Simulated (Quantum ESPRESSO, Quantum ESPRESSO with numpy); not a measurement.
**AlGa3As4 (ordered alloy, x = 0.75, cubic ordering, run in its primitive cell, cell built by hand): band edges, effective masses and transport**

Aim: where do the bands of AlGa3As4 (ordered alloy, x = 0.75, cubic ordering, run in its primitive cell, cell built by hand) have their extrema, how heavy are electrons and holes, and what Seebeck coefficient follows?

Calculated with Quantum ESPRESSO 7.5; DFT PBEsol, scalar-relativistic, plane waves, GBRV ultrasoft pseudopotentials.

This is a report of a sequence of runs, with most program output left out.

The structure was built from a prototype and need not be the compound's stable phase.

## Step 1: Set-up

Symmetry: P-43m, No. 215, cubic system. Conventional cell: a = 5.655 Å, b = 5.655 Å, c = 5.655 Å, α = 90.00°, β = 90.00°, γ = 90.00°. Ga has 4 As at 2.45 Å nearest. Nearest to Al lie 4 As at 2.45 Å. Nearest to As lie 3 Ga at 2.45 Å and 1 Al at 2.45 Å. Farther neighbours are not listed.

## Step 2: A first look on a coarse mesh

A cheap first run: it tells metal from semiconductor and sets the mesh and the occupations of what follows.

File probe.in:

```
&CONTROL
  calculation = 'scf'
  prefix      = 'x'
  outdir      = './tmp'
  pseudo_dir  = './pseudo'
  tprnfor     = .true.
  tstress     = .true.
  verbosity   = 'high'
/
&SYSTEM
  ibrav       = 0
  nat         = 8
  ntyp        = 3
  ecutwfc     = 45.0
  ecutrho     = 270.0
  occupations = 'smearing'
  smearing    = 'gaussian'
  degauss     = 0.01
/
&ELECTRONS
  conv_thr         = 1.0d-07
  mixing_beta      = 0.7
  electron_maxstep = 100
/
ATOMIC_SPECIES
 Ga     69.7230  Ga.upf
 Al     26.9815  Al.upf
 As     74.9216  As.upf
CELL_PARAMETERS angstrom
     5.655000000    0.000000000    0.000000000
     0.000000000    5.655000000    0.000000000
     0.000000000    0.000000000    5.655000000
ATOMIC_POSITIONS crystal
 Ga     0.000000000   0.000000000   0.500000000
 Ga     0.000000000   0.500000000   0.000000000
 Ga     0.500000000   0.000000000   0.000000000
 Al     0.500000000   0.500000000   0.500000000
 As     0.250000000   0.250000000   0.750000000
 As     0.250000000   0.750000000   0.250000000
 As     0.750000000   0.250000000   0.250000000
 As     0.750000000   0.750000000   0.750000000
K_POINTS automatic
 4 4 4 0 0 0
```

Launch:

```sh
> OMP_NUM_THREADS=1 mpirun -n 4 pw.x -nk 4 -in probe.in > probe.out
```

Wall time 21 s (4 MPI ranks of Intel Xeon Platinum 8375C at 2.90GHz (Ice Lake), shared host); peak memory 0.21 GiB; 81 s of CPU time.

Numbers from this step:

```
free energy                  : -19208.1255 eV
energy per atom              : -2401.0157 eV
volume per atom              : 22.61 Å³
pressure                     : 0.3660 GPa
gap on the ground-state mesh : 0.7805 eV
```

The cell starts near rest (0.4 GPa), and the mesh shows a gap of 0.78 eV.

## Step 3: Relaxing the structure

Gaps and masses hang on the geometry, which is therefore relaxed at this level first.

File relax.in:

```
&CONTROL
  calculation   = 'vc-relax'
  prefix        = 'x'
  outdir        = './tmp'
  pseudo_dir    = './pseudo'
  tprnfor       = .true.
  tstress       = .true.
  forc_conv_thr = 2.0d-05
  etot_conv_thr = 1.0d-07
  nstep         = 40
/
&SYSTEM
  ibrav       = 0
  nat         = 8
  ntyp        = 3
  ecutwfc     = 45.0
  ecutrho     = 270.0
  occupations = 'fixed'
  nbnd        = 42
/
&ELECTRONS
  conv_thr         = 1.0d-11
  mixing_beta      = 0.7
  electron_maxstep = 100
/
&IONS
/
&CELL
  press_conv_thr = 0.1
/
ATOMIC_SPECIES
 Ga     69.7230  Ga.upf
 Al     26.9815  Al.upf
 As     74.9216  As.upf
CELL_PARAMETERS angstrom
     5.655000000    0.000000000    0.000000000
     0.000000000    5.655000000    0.000000000
     0.000000000    0.000000000    5.655000000
ATOMIC_POSITIONS crystal
 Ga     0.000000000   0.000000000   0.500000000
 Ga     0.000000000   0.500000000   0.000000000
 Ga     0.500000000   0.000000000   0.000000000
 Al     0.500000000   0.500000000   0.500000000
 As     0.250000000   0.250000000   0.750000000
 As     0.250000000   0.750000000   0.250000000
 As     0.750000000   0.250000000   0.250000000
 As     0.750000000   0.750000000   0.750000000
K_POINTS automatic
 4 4 4 0 0 0
```

Launch:

```sh
> OMP_NUM_THREADS=1 mpirun -n 4 pw.x -nk 4 -in relax.in > relax.out
```

Elapsed: 90 s, on 4 MPI ranks; peak memory 0.21 GiB; 6 min of CPU time.

Step by step:

| step | energy less that of the first step (eV) | largest force (eV/Å) | volume (Å³) |
| --- | --- | --- | --- |
| 1 | 0.0000 | 0.0136 | 180.84 |
| 2 | -0.0003 | 0.0100 | 181.09 |
| 3 | -0.0005 | 0.0054 | 181.36 |
| 4 | -0.0006 | 0.0020 | 181.51 |
| 5 | -0.0006 | 0.0014 | 181.51 |
| 6 | -0.0006 | 0.0010 | 181.51 |

```
conventional cell, symmetrised  before  after  change
                         a (Å)   5.655  5.662  +0.1 %
                         b (Å)   5.655  5.662  +0.1 %
                         c (Å)   5.655  5.662  +0.1 %
              volume (Å³/atom)   22.61  22.69  +0.4 %
```

Numbers from this step:

| Item | Value |
| --- | --- |
| free energy | -19208.1261 eV |
| energy per atom | -2401.0158 eV |
| volume per atom | 22.69 Å³ |
| pressure | -0.001 GPa |
| gap on the ground-state mesh | 0.7559 eV |

The cell grew by 0.4 % in volume.

## Step 4: Ground state

The self-consistent density of the unstrained cell, on which its band runs build.

File scf.in:

```
&CONTROL
  calculation = 'scf'
  prefix      = 'x'
  outdir      = './tmp'
  pseudo_dir  = './pseudo'
  tprnfor     = .true.
  tstress     = .true.
/
&SYSTEM
  ibrav       = 0
  nat         = 8
  ntyp        = 3
  ecutwfc     = 45.0
  ecutrho     = 270.0
  occupations = 'fixed'
  nbnd        = 42
/
&ELECTRONS
  conv_thr         = 1.0d-12
  mixing_beta      = 0.7
  electron_maxstep = 100
/
ATOMIC_SPECIES
 Ga     69.7230  Ga.upf
 Al     26.9815  Al.upf
 As     74.9216  As.upf
CELL_PARAMETERS angstrom
     5.661932921    0.000000000    0.000000000
     0.000000000    5.661932921    0.000000000
     0.000000000    0.000000000    5.661932921
ATOMIC_POSITIONS crystal
 Ga     0.000000000   0.000000000   0.500000000
 Ga     0.000000000   0.500000000   0.000000000
 Ga     0.500000000   0.000000000   0.000000000
 Al     0.500000000   0.500000000   0.500000000
 As     0.250099473   0.250099473   0.749900527
 As     0.250099473   0.749900527   0.250099473
 As     0.749900527   0.250099473   0.250099473
 As     0.749900527   0.749900527   0.749900527
K_POINTS automatic
 4 4 4 0 0 0
```

Launch:

```sh
> OMP_NUM_THREADS=1 mpirun -n 4 pw.x -nk 4 -in scf.in > scf.out
```

Elapsed: 27 s, on 4 MPI ranks; peak memory 0.21 GiB; 1.8 min of CPU time.

This step gave:

* free energy: -19208.1272 eV
* energy per atom: -2401.0159 eV
* pressure: 0.002 GPa

At this level the gap is 0.76 eV on the k-mesh of the self-consistent run, which can miss the band edges.

## Step 5: Band mesh and path

A mesh of 10×10×10 points at fixed density shows where the extrema lie and feeds the interpolation.

nscf.in, as its differences from scf.in of step 4:

```diff
@@ -1,3 +1,4 @@
 &CONTROL
-  calculation = 'scf'
+  verbosity = 'high'
+  calculation = 'nscf'
   prefix      = 'x'
@@ -5,6 +6,5 @@
   pseudo_dir  = './pseudo'
-  tprnfor     = .true.
-  tstress     = .true.
 /
 &SYSTEM
+  nbnd = 54
   ibrav       = 0
@@ -15,5 +15,6 @@
   occupations = 'fixed'
-  nbnd        = 42
 /
 &ELECTRONS
+  diago_full_acc = .true.
+  diago_thr_init = 1.0d-9
   conv_thr         = 1.0d-12
@@ -40,2 +41,2 @@
 K_POINTS automatic
- 4 4 4 0 0 0
+ 10 10 10 0 0 0
```

Launch:

```sh
> OMP_NUM_THREADS=1 mpirun -n 4 pw.x -nk 4 -in nscf.in > nscf.out
```

Elapsed: 61 s, on 4 MPI ranks; peak memory 0.14 GiB.

Numbers from this step:

```yaml
gap_on_the_band_mesh: 0.7559 eV
```

## Step 6: Bands along a path

Eigenvalues along a path through the zone show the dispersion between the points of the mesh.

A path through the symmetry points, for the eye.

bands.in, as its differences from nscf.in of step 5:

```diff
@@ -2,3 +2,3 @@
   verbosity = 'high'
-  calculation = 'nscf'
+  calculation = 'bands'
   prefix      = 'x'
@@ -40,3 +40,12 @@
  As     0.749900527   0.749900527   0.749900527
-K_POINTS automatic
- 10 10 10 0 0 0
+K_POINTS crystal
+ 50
+   0.000000000  0.000000000  0.000000000 1
+   0.000000000  0.062500000  0.000000000 1
+   0.000000000  0.125000000  0.000000000 1
+   0.000000000  0.187500000  0.000000000 1
+   0.000000000  0.250000000  0.000000000 1
+   0.000000000  0.312500000  0.000000000 1
+   0.000000000  0.375000000  0.000000000 1
+   0.000000000  0.437500000  0.000000000 1
+      [... 42 more points cut here ...]
```

Launch:

```sh
> OMP_NUM_THREADS=1 mpirun -n 4 pw.x -nk 4 -in bands.in > bands.out
```

Wall time 61 s (4 MPI ranks); peak memory 0.14 GiB; 4 min of CPU time.

Electronic bands along the path, in eV, zero at the Fermi or highest occupied level of the dense run; v1 is the highest filled band, c1 the lowest empty one:

```csv
point,v4,v3,v2,v1,c1,c2,c3,c4
Γ,-2.54,0.00,0.00,0.00,0.76,1.37,1.37,1.37
halfway,-2.30,-1.81,-0.61,-0.61,1.42,2.23,2.46,2.46
X,-1.65,-1.65,-1.54,-1.54,1.95,2.13,3.27,3.32
halfway,-2.21,-2.19,-1.24,-1.18,2.95,3.14,3.32,3.48
M,-1.16,-1.14,-1.14,-1.08,2.65,2.78,2.78,3.15
halfway,-2.35,-2.14,-1.28,-0.24,1.91,2.40,2.56,2.76
Γ,-2.54,0.00,0.00,0.00,0.76,1.37,1.37,1.37
halfway,-1.93,-1.91,-0.62,-0.62,1.62,2.10,2.10,2.50
R,-1.05,-1.01,-1.01,-1.01,0.98,0.98,0.98,1.93
halfway,-1.68,-1.61,-1.39,-1.30,2.23,2.45,3.00,3.44
X,-1.65,-1.65,-1.54,-1.54,1.95,2.13,3.27,3.32
jump to R,-1.05,-1.01,-1.01,-1.01,0.98,0.98,0.98,1.93
halfway,-1.11,-1.10,-1.10,-1.04,2.06,2.12,2.12,2.82
M,-1.16,-1.14,-1.14,-1.08,2.65,2.78,2.78,3.15
```

On this path the gap is direct, 0.76 eV, with the valence top at Γ and the conduction bottom at Γ.

## Step 7: Effective masses

Central differences along 13 directions give the curvature at each extremum. Two step lengths are used, which the caption names.

Edit bands.in of step 6 so:

```diff
@@ -41,11 +41,11 @@
 K_POINTS crystal
- 50
+ 159
    0.000000000  0.000000000  0.000000000 1
-   0.000000000  0.062500000  0.000000000 1
-   0.000000000  0.125000000  0.000000000 1
-   0.000000000  0.187500000  0.000000000 1
-   0.000000000  0.250000000  0.000000000 1
-   0.000000000  0.312500000  0.000000000 1
-   0.000000000  0.375000000  0.000000000 1
-   0.000000000  0.437500000  0.000000000 1
-      [... 42 more points cut here ...]
+   0.007208997  0.000000000  0.000000000 1
+   0.000000000  0.007208997  0.000000000 1
+   0.000000000  0.000000000  0.007208997 1
+   0.005097531  0.005097531  0.000000000 1
+   0.005097531 -0.005097531  0.000000000 1
+   0.005097531  0.000000000  0.005097531 1
+   0.005097531  0.000000000 -0.005097531 1
+      [... 151 more points cut here ...]
```

Wall time 3.3 min (4 MPI ranks); peak memory 0.14 GiB; 13 min of CPU time.

This step gave:

```yaml
gap: 0.7559 eV
least_direct_gap_at_the_extrema: 0.7559 eV
```

Principal masses from central differences at 0.008 and 0.03 1/Å; none where several bands meet, where no mass tensor could be fitted or where the gap at the point is too small for a parabola; 0.04 and 0.08 1/Å away from Γ, extrapolated to zero step, since the plane-wave count jumps with k. Band extrema:

```
      band  point    k1    k2    k3  valleys in the zone  degeneracy  E - E_VBM (eV)  direct gap there (eV)  m1 (m_e)  m2 (m_e)  m3 (m_e)  DOS mass of one valley (m_e)  conductivity mass (m_e)  non-parabolicity (1/eV)
conduction      Γ     0     0     0                    1           1          0.7559                 0.7559    0.0486    0.0486    0.0486                        0.0486                   0.0486                      1.5
conduction      R  -0.5  -0.5  -0.5                    1           3          0.9814                   1.99         -         -         -                             -                        -                        -
   valence      Γ     0     0     0                    1           3               0                 0.7559         -         -         -                             -                        -                        -
```

Cartesian directions of the cell. Directional masses, by row:

```csv
band,point,branch from the edge,offset from the edge (eV),m along 100 (m_e),m along 010 (m_e),m along 001 (m_e),m along 110 (m_e),m along 101 (m_e),m along 011 (m_e),m along 111 (m_e)
conduction,Γ,1,0,0.0486,0.0486,0.0486,0.0486,0.0486,0.0486,0.0486
conduction,R,1,0,0.148,0.148,0.148,0.273,0.273,0.273,0.383
conduction,R,2,0,0.141,0.141,0.141,0.141,0.141,0.141,0.109
conduction,R,3,0,0.141,0.141,0.141,0.0985,0.0985,0.0985,0.109
valence,Γ,1,0,0.382,0.382,0.382,3.26,3.26,3.26,0.93
valence,Γ,2,0,0.382,0.382,0.382,0.382,0.382,0.382,0.93
valence,Γ,3,0,0.0471,0.0471,0.0471,0.0425,0.0425,0.0425,0.0411
```

The band alignment (eV, zero at the valence-band maximum):

```csv
,energy (eV)
conduction Γ,0.76
conduction R,0.98
conduction R,0.98
conduction R,0.98
valence Γ,0.00
valence Γ,0.00
valence Γ,0.00
```

The refined gap is 0.756 eV, within a few meV of the value on the ground-state mesh. The valence top is threefold here, which spin–orbit coupling would split.

## Step 8: Transport from the interpolated bands

The bands are interpolated by star functions and summed on a fine mesh. With rigid bands and one relaxation time τ, the Seebeck coefficient is free of τ and the conductivities scale with it.

This step: DFT PBEsol, scalar-relativistic, plane waves, GBRV ultrasoft pseudopotentials (Quantum ESPRESSO with numpy post-processing).

This step gave:

* hole density-of-states mass at 300 K: 1.12 m_e, all valleys
* electron density-of-states mass at 300 K: 0.0572 m_e, all valleys; rough where light
* gap used: 0.7559 eV

[end of part 1 of 2]

[Launcher and loader lines and one remark on files are left out of these logs.]

[Logs are printed without paths, hosts, clocks, repeated set-up lines and the standing remarks that a program may print on its own settings, such as how far it seeks lower states.]

[Hosts, paths, dates, database ids (printed as entryN), source tags and the programs' standing remarks are cut or masked in the printed files.]
